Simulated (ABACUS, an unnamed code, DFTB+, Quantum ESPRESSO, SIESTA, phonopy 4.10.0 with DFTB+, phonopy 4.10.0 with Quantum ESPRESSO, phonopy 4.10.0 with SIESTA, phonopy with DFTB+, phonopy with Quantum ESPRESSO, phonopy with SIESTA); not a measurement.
**K3SeI (Pm-3m): zone-centre modes from displaced atoms**

Wanted: relaxed cell and Γ modes of K3SeI (Pm-3m), from more than one program.

Calculated with Quantum ESPRESSO 7.5; DFT PBEsol, scalar-relativistic, plane waves, PseudoDojo norm-conserving pseudopotentials (first level).

The structure was built from a prototype and need not be the compound's stable phase.

## 1. The starting structure

It takes space group Pm-3m (No. 221, cubic). Conventional cell: a = 6.384 Å, b = 6.384 Å, c = 6.384 Å, α = 90.00°, β = 90.00°, γ = 90.00°. Nearest to I lie 12 K at 4.51 Å. Nearest to Se lie 6 K at 3.19 Å. Nearest to K lie 2 Se at 3.19 Å and 8 K at 4.51 Å and 4 I at 4.51 Å. Farther neighbours and most contacts between anions are not listed.

## 2. A probe with smearing

A cheap run with smearing and empty bands tells whether the crystal has a gap, which sets the smearing width and the k meshes later on.

This step: DFT PBEsol, scalar-relativistic, plane waves, PAW; PAW set soft_1 (unnamed code).

Input file input.yaml:

```yaml
crystal:
  lattice:
    - [6.384, 0.0, 0.0]
    - [0.0, 6.384, 0.0]
    - [0.0, 0.0, 6.384]
  atoms:
    - { symbol: I, position: [0.0, 0.0, 0.0] }
    - { symbol: Se, position: [0.5, 0.5, 0.5] }
    - { symbol: K, position: [0.5, 0.5, 0.0] }
    - { symbol: K, position: [0.5, 0.0, 0.5] }
    - { symbol: K, position: [0.0, 0.5, 0.5] }
kpoints:
  mp_grid: { grid: [4, 4, 4] }
hamiltonian:
  xc: pbesol
  pseudopotentials: { kind: paw, paw: { folder: soft_1 }, xc_functional: pbe }
scf:
  occupations: { method: gaussian, width: 0.1 }
output:
  forces: true
  stress: true
  eigenvalues: true
```

On the command line:

```bash
> dft run input.yaml --threads 2 --pin off --max-ram 5120MiB --backend cpu --events-out ev --progress --plain --runs-dir out
```

Planned after this: the level's own cell, ABACUS PBEsol; the level's own cell, Quantum ESPRESSO PBEsol; displaced cells, Quantum ESPRESSO PBEsol (own cell); from forces to phonons, Quantum ESPRESSO PBEsol (own cell); the level's own cell, SIESTA PBEsol SZP; displaced cells, SIESTA PBEsol SZP (own cell); from forces to phonons, SIESTA PBEsol SZP (own cell); side by side: Quantum ESPRESSO PBEsol PseudoDojo 78 (own cell) and SIESTA PBEsol SZP (own cell); forces on displaced atoms, DFTB+ GFN1-xTB; force constants by phonopy, DFTB+ GFN1-xTB; the two compared: Quantum ESPRESSO PBEsol PseudoDojo 78 (own cell) and DFTB+ GFN1-xTB; the ladder. Settings of the main run: X PBEsol, P PseudoDojo norm-conserving, cutoff 78 Ry, smearing width 0.002 Ry, 4×4×4 k-mesh, own relaxed cell on, 1×1×1 supercell, displacement 0.03 Å, n displaced cells 3.

What does the calculation give for the highest and lowest optical mode, Quantum ESPRESSO PBEsol PseudoDojo 78 (own cell)?

With Quantum ESPRESSO PBEsol the optical modes of K3SeI at the zone centre run from 39i to 197 cm⁻¹, so the structure is a saddle point at this level. Without the LO-TO term the highest polar mode is the transverse one. In the first level's cell, DFTB+ GFN1-xTB misses Quantum ESPRESSO PBEsol PseudoDojo 78 by 17 % of its highest frequency (root mean square). Each in its own relaxed cell, SIESTA PBEsol SZP misses Quantum ESPRESSO PBEsol PseudoDojo 78 by 27 % of its highest frequency (root mean square).

* highest and lowest optical mode, Quantum ESPRESSO PBEsol PseudoDojo 78 (own cell): 197 and -39 cm⁻¹
* highest and lowest optical mode, SIESTA PBEsol SZP (own cell): 254 and -93 cm⁻¹
* highest and lowest optical mode, DFTB+ GFN1-xTB: 140 and -44 cm⁻¹
* highest optical zone-centre mode (no LO-TO term) (first level): 196.9 cm⁻¹

SIESTA PBEsol SZP (own cell) and DFTB+ GFN1-xTB stand 35 % apart by the same measure. Imaginary modes count as negative numbers here; near zero a small change of the force constants moves a frequency far, so these shares overstate differences in soft modes and another measure could rank the levels otherwise. No phonons were obtained from ABACUS PBEsol. Every level has imaginary modes at the zone centre, so this structure is a saddle point. No LO-TO term was added to the displaced-cell results, so polar modes near Γ lack their splitting. Fitted and semiempirical models are trusted only near the systems that they were fitted to. These are harmonic frequencies at zero temperature: anharmonic shifts and linewidths and thermal expansion are left out. Spin-orbit coupling is left out, which can matter for the heavy elements here. The unnamed code's run uses PAW files made for PBE under another functional. The structure is a hypothetical one, built on a prototype.

Measured cost of this study's runs, whether or not they are used above (K3SeI, 5 atoms, k-mesh 4×4×4), all on 2 threads of Intel Xeon Platinum 8375C at 2.90GHz (Ice Lake), shared host:

| program | run | level | cutoff | basis | supercell | wall time |
| --- | --- | --- | --- | --- | --- | --- |
| unnamed code | SCF | PBEsol | 420 eV | – | – | 2.7 s |

[Host names and launcher messages were left out of these logs when they were recorded.]

[Logs are printed without paths, hosts, clocks, repeated set-up lines and the standing remarks that a program may print on its own settings, such as how far it seeks lower states.]

[Hosts, paths, dates, database ids (printed as entryN), source tags and the programs' standing remarks are cut or masked in the printed files.]
